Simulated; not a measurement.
# Metal on semiconductor: Si/CeO2/CoSi2, part 2 of 4

Is Si/CeO2/CoSi2 a contact for electrons or for holes? The semiconductor is Si diamond(111), undoped, with its far face capped by hydrogen, and the metal is CoSi2 fluorite(111), with CeO2 fluorite(111) between them (whole trilayers). After relaxation the nearest pair at the metal is Si–O at 1.70 Å, along the normal. The common net has a side of 3.868 Å, which strains the semiconductor by +0.0 %, the layer between by +0.2 % and the metal by +2.1 %, against typed lattice constants near PBE's. The first steps treat the bulk crystals alone.

PBE DFT, plane waves, PAW files (the session's first sound run).

So far. Step 2 (Layer spacing of the electrode, 6 atoms, electrode Si …): Little changed from the start: no atom moved by 0.005 Å and no cell edge by 0.1 %.

## (4) Relaxing the interfaces

System of this step: Si/CeO2/CoSi2. The cell holds 21 atoms: 9 Si, 6 O, 3 Ce, 2 Co and 1 H. Its edges and angles: a = 3.868 Å, b = 3.868 Å, c = 38.429 Å, α = 90.0°, β = 90.0°, γ = 120.0°. Vacuum lies along c.

The bonds at the contact set its dipole, and with it the barrier heights, so the interface is relaxed first in a short slab. The dipole correction removes the field between the unlike outer faces.

input.yaml reads:

```yaml
crystal:
  lattice:
    - [3.868, 0.0, 0.0]
    - [-1.934, 3.3497862618, 0.0]
    - [0.0, 0.0, 38.4287110522]
  atoms:
    - { symbol: Si, position: [0.0, 0.0, 0.2081776823] }
    - { symbol: Si, position: [0.33333333, 0.66666667, 0.2287224386] }
    - { symbol: Si, position: [0.33333333, 0.66666667, 0.2903567074] }
    - { symbol: Si, position: [0.66666667, 0.33333333, 0.3109014637] }
    - { symbol: Si, position: [0.66666667, 0.33333333, 0.3725357325] }
    - { symbol: Si, position: [0.0, 0.0, 0.3930804888] }
    - { symbol: O, position: [0.0, 0.0, 0.4404409115] }
    - { symbol: Ce, position: [0.33333333, 0.66666667, 0.4609218161] }
    - { symbol: O, position: [0.66666667, 0.33333333, 0.4814027207] }
    - { symbol: O, position: [0.33333333, 0.66666667, 0.5223645298] }
    - { symbol: Ce, position: [0.66666667, 0.33333333, 0.5428454344] }
    - { symbol: O, position: [0.0, 0.0, 0.563326339] }
    - { symbol: O, position: [0.66666667, 0.33333333, 0.6042881481] }
    - { symbol: Ce, position: [0.0, 0.0, 0.6247690527] }
    - { symbol: O, position: [0.33333333, 0.66666667, 0.6452499573] }
    - { symbol: Si, position: [0.33333333, 0.66666667, 0.69261038] }
    - { symbol: Co, position: [0.66666667, 0.33333333, 0.7124527675] }
    - { symbol: Si, position: [0.0, 0.0, 0.7322951551] }
    - { symbol: Si, position: [0.66666667, 0.33333333, 0.7719799302] }
    - { symbol: Co, position: [0.0, 0.0, 0.7918223177] }
    - { symbol: H, position: [0.0, 0.0, 0.1691443669] }
kpoints:
  mp_grid: { grid: [8, 8, 1] }
scf:
  occupations: { method: fermi_dirac, width: 0.1 }
  max_iter: 150
hamiltonian:
  xc: pbe
efield:
  axis: 3
  dipole_correction: true
relax:
  f_tol: 0.04
  max_steps: 60
output:
  forces: true
```

Run with:

```
$ dft run input.yaml --threads 8 --pin off --max-ram 24576MiB --backend cpu --events-out ev --progress --plain --runs-dir out
```

Numbers of over 12 decimals in the logs are rounded to 6 here.

Log:

```text
band count auto-derived: 99 (N_el = 143.0; filled up to band 72; 93 by the electrons, moments and atoms)
[...]
Crystal: 21 atoms, lattice volume = 497.920 Å³
Basis set: ecut = 420 eV, 9801 PW (Γ), exchange–correlation on 54×54×540 points (8 copies of the dense FFT grid, shifted against one another)
Bands: 99, of which v1, the nominal top of the filled ones, is band 72 counted from 1 (71 counted from 0)
Symmetry: 6 space group operations
[...]
k-points: 10 of 64 (time reversal used)
[...]
SCF iter   1: F=—  HF=-39137.329128 eV  |F-HF|=—  |Δ(HF+E_count)|=         —  Δρ=1.83e-2  dr2=5.81e0  ethr=1.77e-3  p=-0.059 e·Å  D=-2.16e-2 V/Å  ΔV_dip=0.83 eV  dr2_dipole=2.28e-2  V_vac-E_F(+/−)=4.23/3.40 eV  ⟨swp⟩=8.5  Hψ=4818  notcnv=0
efield: sawtooth ramp at fractional position 0.9305 (placed from the atoms, in the widest stretch of the axis that holds none; the zero of the levels goes with the place), width 0.1000; the density the first Hamiltonian is built on has a dipole p = -0.059 e·Å; the dipole correction subtracts the counter field D = -2.16e-2 V/Å, which shifts the + side's vacuum level by +0.83 eV against the − side's; the planar-averaged density in the ramp window peaks in size at 1.0e-4 e/Å³
[...]
SCF iter   2: F=—  HF=-39137.307389 eV  |F-HF|=—  |Δ(HF+E_count)|=   2.17e-2  Δρ=7.67e-3  dr2=5.84e-1  ethr=1.77e-3  p=0.012 e·Å  D=4.25e-3 V/Å  ΔV_dip=-0.16 eV  dr2_dipole=1.43e-5  V_vac-E_F(+/−)=4.19/4.35 eV  ⟨swp⟩=3.4  Hψ=1456  notcnv=0
[...]
SCF iter   9: F=-39137.275799 eV  HF=-39137.275809 eV  |F-HF|=1.01e-5  |Δ(HF+E_count)|=   6.82e-6  Δρ=4.53e-5  dr2=1.44e-5  ethr=2.80e-8  p=-0.034 e·Å  D=-1.25e-2 V/Å  ΔV_dip=0.48 eV  dr2_dipole=1.30e-8  V_vac-E_F(+/−)=4.17/3.69 eV  ⟨swp⟩=3.6  Hψ=3881  notcnv=0
WARN: efield: at this solve's end the planar-averaged density reaches 1.22e-5 e/Å³ inside the ramp window [0.9045, 0.0565] (bound 1e-5 e/Å³), and -4.73e-6 e/Å³ on another of its planes; by the running means of the window's planes the mean density over a ramp is at most 1.19e-5 e/Å³, which is held to the bound (the quickstart, § The vacuum guard, A window that rings); the window's nearer edge stands 4.33 Å from this s [...]
SCF 1 converged in 9 iterations: F = -39137.275799 eV  dr2 = 1.44e-5
[...]
relax step   1: F+E_penalty+E_count = -39137.27579936 eV  Δ(F+E_penalty+E_count) = +0.000e0 eV  max|allowed force component| = 3.108e0 eV/Å  Δτ_max = 0.0000 Å  (9 SCF iters, dr2 threshold 4.00e-5 eV, accepted)
[...]
SCF iter   1: F=—  HF=-39138.128992 eV  |F-HF|=—  |Δ(HF+E_count)|=         —  Δρ=1.90e-2  dr2=2.72e0  ethr=1.90e-3  p=-0.034 e·Å  D=-1.25e-2 V/Å  ΔV_dip=0.48 eV  dr2_dipole=2.32e-2  V_vac-E_F(+/−)=4.12/3.64 eV  ⟨swp⟩=1.0  Hψ=4242  notcnv=0
efield: sawtooth ramp at fractional position 0.9305 (handed on by an earlier solve), width 0.1000; the density the first Hamiltonian is built on has a dipole p = -0.034 e·Å; the dipole correction subtracts the counter field D = -1.25e-2 V/Å, which shifts the + side's vacuum level by +0.48 eV against the − side's; the planar-averaged density in the ramp window peaks in size at 1.0e-5 e/Å³
[...]
SCF iter   2: F=—  HF=-39138.014652 eV  |F-HF|=—  |Δ(HF+E_count)|=   1.14e-1  Δρ=1.08e-2  dr2=9.77e-1  ethr=1.90e-3  p=-0.031 e·Å  D=-1.13e-2 V/Å  ΔV_dip=0.43 eV  dr2_dipole=1.11e-1  V_vac-E_F(+/−)=4.24/3.80 eV  ⟨swp⟩=2.7  Hψ=1944  notcnv=0
[...]
SCF iter   9: F=-39137.945907 eV  HF=-39137.945902 eV  |F-HF|=5.25e-6  |Δ(HF+E_count)|=   5.28e-5  Δρ=3.65e-5  dr2=9.20e-6  ethr=6.99e-8  p=-0.024 e·Å  D=-8.86e-3 V/Å  ΔV_dip=0.34 eV  dr2_dipole=2.98e-6  V_vac-E_F(+/−)=4.29/3.95 eV  ⟨swp⟩=3.2  Hψ=3680  notcnv=0
[...]
SCF 2 converged in 9 iterations: F = -39137.945907 eV  dr2 = 9.20e-6
relax step   2: F+E_penalty+E_count = -39137.94590702 eV  Δ(F+E_penalty+E_count) = -6.701e-1 eV  max|allowed force component| = 1.704e0 eV/Å  Δτ_max = 0.1944 Å  (9 SCF iters, dr2 threshold 1.00e-4 eV, accepted)
[...]
SCF iter   8: F=-39138.243346 eV  HF=-39138.243418 eV  |F-HF|=7.22e-5  |Δ(HF+E_count)|=   3.59e-5  Δρ=7.68e-5  dr2=7.27e-5  ethr=6.99e-8  p=-0.025 e·Å  D=-9.16e-3 V/Å  ΔV_dip=0.35 eV  dr2_dipole=3.04e-5  V_vac-E_F(+/−)=4.42/4.07 eV  ⟨swp⟩=3.6  Hψ=3869  notcnv=0
SCF 3 converged in 8 iterations: F = -39138.243346 eV  dr2 = 7.27e-5
relax step   3: F+E_penalty+E_count = -39138.24334618 eV  Δ(F+E_penalty+E_count) = -2.974e-1 eV  max|allowed force component| = 6.161e-1 eV/Å  Δτ_max = 0.1939 Å  (8 SCF iters, dr2 threshold 1.00e-4 eV, accepted)
[...]
relax step   4: F+E_penalty+E_count = -39138.33638384 eV  Δ(F+E_penalty+E_count) = -9.304e-2 eV  max|allowed force component| = 3.228e-1 eV/Å  Δτ_max = 0.1246 Å  (8 SCF iters, dr2 threshold 4.96e-5 eV, accepted)
[...]
relax step   5: F+E_penalty+E_count = -39138.35488992 eV  Δ(F+E_penalty+E_count) = -1.851e-2 eV  max|allowed force component| = 2.100e-1 eV/Å  Δτ_max = 0.1017 Å  (8 SCF iters, dr2 threshold 1.36e-5 eV, accepted)
[...]
relax step   6: F+E_penalty+E_count = -39138.36071306 eV  Δ(F+E_penalty+E_count) = -5.823e-3 eV  max|allowed force component| = 6.403e-2 eV/Å  Δτ_max = 0.0477 Å  (7 SCF iters, dr2 threshold 1.21e-5 eV, accepted)
SCF iter   1: F=—  HF=-39138.361085 eV  |F-HF|=—  |Δ(HF+E_count)|=         —  Δρ=4.58e-4  dr2=2.34e-3  ethr=5.98e-5  p=-0.049 e·Å  D=-1.78e-2 V/Å  ΔV_dip=0.68 eV  dr2_dipole=5.13e-5  V_vac-E_F(+/−)=4.61/3.93 eV  ⟨swp⟩=1.6  Hψ=1309  notcnv=0
[...]
SCF iter   7: F=-39138.361106 eV  HF=-39138.361106 eV  |F-HF|=3.77e-7  |Δ(HF+E_count)|=   9.10e-7  Δρ=2.87e-6  dr2=4.89e-8  ethr=6.99e-11  p=-0.049 e·Å  D=-1.77e-2 V/Å  ΔV_dip=0.68 eV  dr2_dipole=5.49e-9  V_vac-E_F(+/−)=4.61/3.93 eV  ⟨swp⟩=4.0  Hψ=4343  notcnv=0
[...]
SCF 7 converged in 7 iterations: F = -39138.361106 eV  dr2 = 4.89e-8
relax step   7: F+E_penalty+E_count = -39138.36110621 eV  Δ(F+E_penalty+E_count) = -3.932e-4 eV  max|allowed force component| = 7.096e-3 eV/Å  Δτ_max = 0.0050 Å  (7 SCF iters, accepted)
SCF converged after 7 iterations
Free energy (F): -39138.361106 eV
[...]
Internal energy: -39137.707062 eV  (E = F + TS)
E sigma→0 (E₀):  -39138.034084 eV
Entropy (-TS):   -0.654045 eV (-31.145 meV/atom)
Fermi energy:    5.149607 eV
Dipole field:    D = -0.017788 V/Å  (p = -0.048946 e·Å, saw-weighted, corrected)
Work function:   Φ+ = 4.6129 eV   Φ− = 3.9296 eV
Levels:          The Fermi level and band energies are counted from a zero that moves with the ramp; work functions are not
Vacuum region:   at the solve's end the planar-averaged density reaches 1.25e-5 e/Å³ inside the ramp window [0.9045, 0.0565] (bound 1e-5 e/Å³), and -3.36e-6 e/Å³ on another of its planes
[...]
--- Forces (eV/Å), atoms counted from 1 ---
  atom   1  Si     0.00000000    -0.00000000     0.00009856
  atom   2  Si     0.00000000     0.00000000    -0.00041692
  atom   3  Si     0.00000000    -0.00000000    -0.00021224
  atom   4  Si     0.00000000     0.00000000     0.00078802
  atom   5  Si     0.00000000    -0.00000000    -0.00088619
  atom   6  Si     0.00000000     0.00000000    -0.00103053
  atom   7  O      0.00000000    -0.00000000     0.00213189
  atom   8  Ce     0.00000000    -0.00000000    -0.00282631
  atom   9  O      0.00000000     0.00000000     0.00232847
  atom  10  O     -0.00000000    -0.00000000     0.00023117
  atom  11  Ce     0.00000000     0.00000000     0.00102679
  atom  12  O      0.00000000     0.00000000    -0.00163504
  atom  13  O      0.00000000    -0.00000000    -0.00042890
  atom  14  Ce    -0.00000000     0.00000000    -0.00233566
  atom  15  O      0.00000000     0.00000000     0.00320481
  atom  16  Si     0.00000000     0.00000000    -0.00710240
  atom  17  Co     0.00000000    -0.00000000     0.00202952
  atom  18  Si     0.00000000     0.00000000     0.00361323
  atom  19  Si     0.00000000    -0.00000000     0.00051912
  atom  20  Co     0.00000000    -0.00000000     0.00017394
  atom  21  H      0.00000000     0.00000000     0.00060289
  max |Σ_I F_I| component: 1.26e-4 eV/Å
--- Relaxed structure (7 steps of the walk, 7 accepted, 0 SCFs on fresh bases) ---
  F+E_penalty+E_count = -39138.36110621 eV   max|allowed force component| = 7.096e-3 eV/Å
  atoms:
    - { symbol: Si, position: [2.232565293140256e-17, -3.1720657842740273e-17, 0.203047] }
    - { symbol: Si, position: [0.333333, 0.666667, 0.222761] }
    - { symbol: Si, position: [0.333333, 0.666667, 0.284259] }
    - { symbol: Si, position: [0.666667, 0.333333, 0.304452] }
    - { symbol: Si, position: [0.666667, 0.333333, 0.366011] }
    - { symbol: Si, position: [2.140166411283541e-17, -3.1720657842740273e-17, 0.386694] }
    - { symbol: O, position: [1.8830217321080933e-17, -3.172065784274027e-17, 0.430557] }
    - { symbol: Ce, position: [0.333333, 0.666667, 0.464355] }
    - { symbol: O, position: [0.666667, 0.333333, 0.479520] }
    - { symbol: O, position: [0.333333, 0.666667, 0.522866] }
    - { symbol: Ce, position: [0.666667, 0.333333, 0.545800] }
    - { symbol: O, position: [2.9105375627367964e-17, -3.1720657842740273e-17, 0.567416] }
    - { symbol: O, position: [0.666667, 0.333333, 0.609771] }
    - { symbol: Ce, position: [2.766768092905888e-17, -3.1720657842740273e-17, 0.626903] }
    - { symbol: O, position: [0.333333, 0.666667, 0.656504] }
    - { symbol: Si, position: [0.333333, 0.666667, 0.700859] }
    - { symbol: Co, position: [0.666667, 0.333333, 0.719313] }
    - { symbol: Si, position: [2.7420362085216794e-17, -3.172065784274026e-17, 0.734093] }
    - { symbol: Si, position: [0.666667, 0.333333, 0.779144] }
    - { symbol: Co, position: [2.5842882484351357e-17, -3.172065784274026e-17, 0.791475] }
    - { symbol: H, position: [2.2234448536135482e-17, -3.1720657842740273e-17, 0.163890] }
```

The job ended after 52 s (8 threads of Arm Neoverse V2, shared host; peak memory 2.2 GiB; 6.6 min of CPU time).

This run has no spin polarisation although its electron count is odd.

The steps of the relaxation:

```
step  energy less that of the first step (eV)  largest force component (eV/Å)
   1                                   0.0000                          3.1075
   2                                  -0.6701                          1.7043
   3                                  -0.9675                          0.6161
   4                                  -1.0606                          0.3228
   5                                  -1.0791                          0.2100
   6                                  -1.0849                          0.0640
   7                                  -1.0853                          0.0071
```

The run keeps the 6 symmetry operations that it works with, so distortions that break them were not tested.

The atoms that moved most (Å):

```
atom     dx     dy      dz  length
 O15  0.000  0.000   0.432   0.432
  O7  0.000  0.000  -0.380   0.380
Si16  0.000  0.000   0.317   0.317
Si19  0.000  0.000   0.275   0.275
Co17  0.000  0.000   0.264   0.264
 Si5  0.000  0.000  -0.251   0.251
 Si4  0.000  0.000  -0.248   0.248
 Si6  0.000  0.000  -0.245   0.245
```

This step gave:

```
free energy  : -39138.3611 eV
Fermi energy : 5.150 eV
```

The largest force component on a free atom ends at 0.0071 eV/Å. At one or more of this run's solves the program warned of density in the dipole ramp over its bound, where dipole, forces and levels can be off.

(Continued in part 3 of 4.)

[Logs are printed without paths, hosts, clocks, repeated set-up lines and the standing remarks that a program may print on its own settings, such as how far it seeks lower states.]

[Hosts, paths, dates, database ids (printed as entryN), source tags and the programs' standing remarks are cut or masked in the printed files.]
